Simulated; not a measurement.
# Which metal contacts H-GeGe-H chair? The Schottky-Mott estimate

If a metal and one layer of H-GeGe-H chair lined up by their vacuum levels alone, the barrier for electrons would be the work function less the affinity, and that for holes the ionisation energy less the work function. What does that give for common contact metals?

How it was computed: unnamed code, plane waves with PAW datasets (the program's set soft_2), PBE. Layers: cell and atoms relaxed with a dispersion term, band edges read against the vacuum level. Here the gap is 1.11 eV, the ionisation energy 4.89 eV and the affinity 3.78 eV. Metals: relaxed slabs of 7 layers at the tabulated experimental lattice constant, Fermi-Dirac smearing of 0.1 eV, Ni with spin. Labels allow 0.1 eV either way.

The runs side by side:

| metal | work function (eV) | barrier for electrons (eV) | barrier for holes (eV) | by the rule |
| --- | --- | --- | --- | --- |
| Sc(0001) | 3.59 | −0.19 | 1.30 | no barrier for electrons |
| Al(111) | 4.03 | 0.25 | 0.86 | favours electrons |
| Hf(0001) | 4.33 | 0.55 | 0.56 | mid-gap |
| Ti(0001) | 4.37 | 0.59 | 0.52 | mid-gap |
| Ag(111) | 4.49 | 0.71 | 0.40 | favours holes |
| Mo(110) | 4.56 | 0.78 | 0.33 | favours holes |
| Cu(111) | 4.82 | 1.04 | 0.07 | at the valence edge |
| W(110) | 4.84 | 1.06 | 0.05 | at the valence edge |
| Ru(0001) | 5.01 | 1.23 | −0.12 | no barrier for holes |
| Ni(111) | 5.06 | 1.28 | −0.17 | no barrier for holes |
| Pd(111) | 5.24 | 1.46 | −0.35 | no barrier for holes |
| Au(111) | 5.27 | 1.49 | −0.38 | no barrier for holes |
| Pt(111) | 5.71 | 1.93 | −0.82 | no barrier for holes |

**Answer.** By the rule the Fermi level lies over the conduction edge for 1, inside the gap for 7 and under the valence edge for 5 of the 13 metals. The middle of the gap lies 4.33 eV under the vacuum level: metals with a smaller work function favour electrons, those with a larger one holes. Worked for Cu(111): 4.82 − 3.78 = 1.04 eV and 4.89 − 4.82 = 0.07 eV, which add up to the gap, 1.11 eV.

Caveats: This is the limit without any interaction. A real contact lowers the metal's work function by compressing its electron tail, moves charge and can pin the Fermi level, so barriers at bonded contacts depend far less on the metal; van der Waals contacts come nearer to the rule. The layer is built from a prototype, and its stability was not tested. PBE gaps usually lie under quasiparticle gaps, which makes the two barriers together too small, and a missing barrier can be an artefact of that. Spin-orbit coupling is left out. The table is a selection: not every member that was run is listed.

Measured cost of this study's runs, whether or not they are used above, on shared hosts:

| run | level | formula | atoms | k-mesh | cutoff | hardware | runs | wall time |
| --- | --- | --- | --- | --- | --- | --- | --- | --- |
| cell relaxation | PBE-D3(BJ) | GeH | 4 | 12×12×1 | 420 eV | 2 threads of Arm Neoverse V1 | 1 | 31 s |
| SCF, bands and DOS | PBE-D3(BJ) | GeH | 4 | 12×12×1 | 420 eV | 2 threads of Arm Neoverse V1 | 1 | 10 s |
| SCF and bands | PBE-D3(BJ) | GeH | 4 | 12×12×1 | 420 eV | 2 threads of Arm Neoverse V1 | 2 | 11 s each |
| SCF | PBE | Sc | 7 | 14×14×1 | 420 eV to 1350 eV | 2 threads of Intel Xeon 6975P-C (Granite Rapids) | 3 | 40 s to 3.2 min each |
| SCF | LDA | Sc | 7 | 14×14×1 | 420 eV to 1061.2 eV | 2 threads of Intel Xeon 6975P-C (Granite Rapids) | 2 | 42 s to 3.1 min each |
| SCF | PBEsol | Sc | 7 | 14×14×1 | 420 eV | 2 threads of Intel Xeon 6975P-C (Granite Rapids) | 1 | 42 s |
| SCF | RPBE | Sc | 7 | 14×14×1 | 420 eV | 2 threads of Intel Xeon 6975P-C (Granite Rapids) | 1 | 43 s |
| SCF | r2SCAN | Sc | 7 | 14×14×1 | 500 eV | 2 threads of Intel Xeon 6975P-C (Granite Rapids) | 1 | 67 s |
| relaxation of atoms | PBE | Sc | 7 | 14×14×1 | 420 eV | 2 threads of Intel Xeon 6975P-C (Granite Rapids) | 1 | 50 s |
| SCF | PBE | Al | 7 | 16×16×1 | 420 eV to 570 eV | 2 threads of Arm Neoverse V2 | 3 | 8.6 to 12 s each |
| SCF | LDA | Al | 7 | 16×16×1 | 420 eV to 598.7 eV | 2 threads of Arm Neoverse V2 | 2 | 8.1 to 12 s each |
| SCF | PBEsol | Al | 7 | 16×16×1 | 420 eV | 2 threads of Arm Neoverse V2 | 1 | 7.6 s |
| SCF | RPBE | Al | 7 | 16×16×1 | 420 eV | 2 threads of Arm Neoverse V2 | 1 | 7.6 s |
| SCF | r2SCAN | Al | 7 | 16×16×1 | 500 eV | 2 threads of Arm Neoverse V2 | 1 | 16 s |
| relaxation of atoms | PBE | Al | 7 | 16×16×1 | 420 eV | 2 threads of Arm Neoverse V2 | 1 | 13 s |
| SCF | PBE | Hf | 7 | 15×15×1 | 420 eV to 1230 eV | 4 threads of Intel Xeon 6975P-C (Granite Rapids) | 3 | 51 s to 2.9 min each |
| SCF | LDA | Hf | 7 | 15×15×1 | 420 eV to 789.1 eV | 4 threads of Intel Xeon 6975P-C (Granite Rapids) | 2 | 45 to 48 s each |
| SCF | PBEsol | Hf | 7 | 15×15×1 | 420 eV | 4 threads of Intel Xeon 6975P-C (Granite Rapids) | 1 | 49 s |
| SCF | RPBE | Hf | 7 | 15×15×1 | 420 eV | 4 threads of Intel Xeon 6975P-C (Granite Rapids) | 1 | 49 s |
| SCF | r2SCAN | Hf | 7 | 15×15×1 | 500 eV | 4 threads of Intel Xeon 6975P-C (Granite Rapids) | 1 | 85 s |
| relaxation of atoms | PBE | Hf | 7 | 15×15×1 | 420 eV | 4 threads of Intel Xeon 6975P-C (Granite Rapids) | 1 | 2.8 min |
| SCF | PBE, spin-orbit | Hf | 7 | 15×15×1 | 420 eV | 4 threads of Intel Xeon 6975P-C (Granite Rapids) | 1 | 5.3 min |
| SCF | PBE | Ti | 7 | 16×16×1 | 420 eV to 1230 eV | 2 threads of Arm Neoverse N1 | 3 | 63 s to 7.6 min each |
| SCF | LDA | Ti | 7 | 16×16×1 | 420 eV to 1142.9 eV | 2 threads of Arm Neoverse N1 | 2 | 63 s to 6.5 min each |
| SCF | PBEsol | Ti | 7 | 16×16×1 | 420 eV | 2 threads of Arm Neoverse N1 | 1 | 62 s |
| SCF | RPBE | Ti | 7 | 16×16×1 | 420 eV | 2 threads of Arm Neoverse N1 | 1 | 60 s |
| SCF | r2SCAN | Ti | 7 | 16×16×1 | 500 eV | 2 threads of Arm Neoverse N1 | 1 | 2.1 min |
| relaxation of atoms | PBE | Ti | 7 | 16×16×1 | 420 eV | 2 threads of Arm Neoverse N1 | 1 | 3.1 min |
| SCF | PBE | various | 7 | 16×16×1 to 18×18×1 | 420 eV to 1800 eV | 4 threads of Arm Neoverse N1 | 24 | 37 s to 23 min each |
| SCF | LDA | various | 7 | 16×16×1 to 18×18×1 | 420 eV to 1251.7 eV | 4 threads of Arm Neoverse N1 | 16 | 36 s to 5.9 min each |
| SCF | PBEsol | various | 7 | 16×16×1 to 18×18×1 | 420 eV | 4 threads of Arm Neoverse N1 | 8 | 37 s to 1.7 min each |
| SCF | RPBE | various | 7 | 16×16×1 to 18×18×1 | 420 eV | 4 threads of Arm Neoverse N1 | 8 | 36 s to 1.7 min each |
| SCF | r2SCAN | various | 7 | 16×16×1 to 18×18×1 | 500 eV | 4 threads of Arm Neoverse N1 | 8 | 73 s to 3.1 min each |
| relaxation of atoms | PBE | various | 7 | 16×16×1 to 18×18×1 | 420 eV | 4 threads of Arm Neoverse N1 | 8 | 82 s to 4.4 min each |
| SCF | PBE, spin-orbit | various | 7 | 16×16×1 to 17×17×1 | 420 eV | 4 threads of Arm Neoverse N1 | 7 | 4.8 to 13 min each |
| SCF | PBE, spin-polarised | Ni | 7 | 19×19×1 | 420 eV to 1400 eV | 4 threads of Arm Neoverse N1 | 2 | 2.9 to 15 min each |
| SCF | LDA, spin-polarised | Ni | 7 | 19×19×1 | 420 eV to 1333.4 eV | 4 threads of Arm Neoverse N1 | 2 | 3.7 to 14 min each |
| SCF | PBEsol, spin-polarised | Ni | 7 | 19×19×1 | 420 eV | 4 threads of Arm Neoverse N1 | 1 | 2.9 min |
| SCF | RPBE, spin-polarised | Ni | 7 | 19×19×1 | 420 eV | 4 threads of Arm Neoverse N1 | 1 | 2.8 min |
| SCF | r2SCAN, spin-polarised | Ni | 7 | 19×19×1 | 500 eV | 4 threads of Arm Neoverse N1 | 1 | 34 min |
| relaxation of atoms | PBE, spin-polarised | Ni | 7 | 19×19×1 | 420 eV | 4 threads of Arm Neoverse N1 | 1 | 4.9 min |
